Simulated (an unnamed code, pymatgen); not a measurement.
**What cell gives these lines?**

A single-phase powder gives the lines below with Mo Kα (mean) X-rays, λ = 0.71073 Å. Its formula is Al2Cr2B3. Its calculated density is 3.79 g/cm³.

Simulated with pymatgen: kinematic powder X-ray diffraction, neutral independent atoms without anomalous dispersion, Lorentz-polarisation factor of an unpolarised beam without monochromator; no thermal factor. In this Laue class inequivalent planes fall at the same angle; a line is named by one strong member, which may differ between radiations. Listed are lines of intensity 1 or more between 2° and 35°, the first 20.

```csv
2θ (°),d (Å),I
5.199,7.8349,56.3
10.409,3.9174,1.9
13.558,3.0104,74.2
13.890,2.9390,32.3
15.144,2.6969,47.9
15.641,2.6116,15.4
16.021,2.5500,100.0
18.160,2.2517,80.0
19.382,2.1111,25.2
20.906,1.9587,36.6
22.048,1.8584,20.2
23.399,1.7525,94.1
23.470,1.7473,13.5
23.985,1.7102,6.2
26.449,1.5534,3.6
27.140,1.5146,8.4
27.312,1.5052,4.6
27.989,1.4695,7.3
27.996,1.4692,3.7
28.269,1.4552,12.8
```

Find the lattice, the cell and the symmetry.

The lines index on hexagonal axes, where 1/d² = 4(h² + hk + k²)/(3a²) + l²/c². Least squares over the listed lines gives 4/(3a²) = 0.108533 and 1/c² = 0.001810 Å⁻².

```
2θ (°)  1/d² obs     hkl  1/d² calc
 5.199   0.01629     003    0.01629
10.409   0.06516     006    0.06516
13.558   0.11033     101    0.11034
13.890   0.11578     012    0.11577
15.144   0.13750     104    0.13749
15.641   0.14661     009    0.14662
16.021   0.15378     015    0.15378
18.160   0.19721     107    0.19723
19.382   0.22439     018    0.22438
20.906   0.26065  0 0 12    0.26065
22.048   0.28955  1 0 10    0.28954
23.399   0.32561     110    0.32560
23.470   0.32756  0 1 11    0.32755
23.985   0.34188     113    0.34189
26.449   0.41442  1 0 13    0.41443
27.140   0.43594     021    0.43594
27.312   0.44138     202    0.44137
27.989   0.46309     024    0.46309
27.996   0.46332  0 1 14    0.46331
28.269   0.47221     119    0.47221
```

Cell: a = 3.5050 Å, c = 23.5046 Å; volume 250.1 Å³.

All indices obey -h+k+l=3n, so the lattice is rhombohedrally centred (R). The space group sets no further condition on zones or rows. Absences alone leave R3, R-3, R32, R3m and R-3m; intensities must choose among them.

Z = ρV/(1.6605 M) = 3.79 × 250.1/(1.6605 × 190.39) = 3.00, so Z = 3.

The structure behind the pattern is Al2Cr2B3 in R-3m (no. 166):

```
site  atom  x  y       z
  6c    Cr  0  0  0.8757
  6c    Al  0  0  0.7042
  3a     B  0  0       0
  6c     B  0  0  0.7912
```

The structure is made up (other elements in a known structure type) and was relaxed with DFT (PBE) in that symmetry; it need not be stable.

Wall times of the underlying runs (Al2Cr2B3), all on 4 threads of Arm Neoverse V1, shared host:

| program | run | level | atoms | k-mesh | cutoff | wall time |
| --- | --- | --- | --- | --- | --- | --- |
| pymatgen | X-ray powder pattern | – | – | – | – | 1.5 s |
| unnamed code | cell relaxation | PBE, spin-polarised | 7 | 10×10×10 | 420 eV | 90 s |

[Logs are printed without paths, hosts, clocks, repeated set-up lines and the standing remarks that a program may print on its own settings, such as how far it seeks lower states.]

[A formula made up here can match a known compound.]
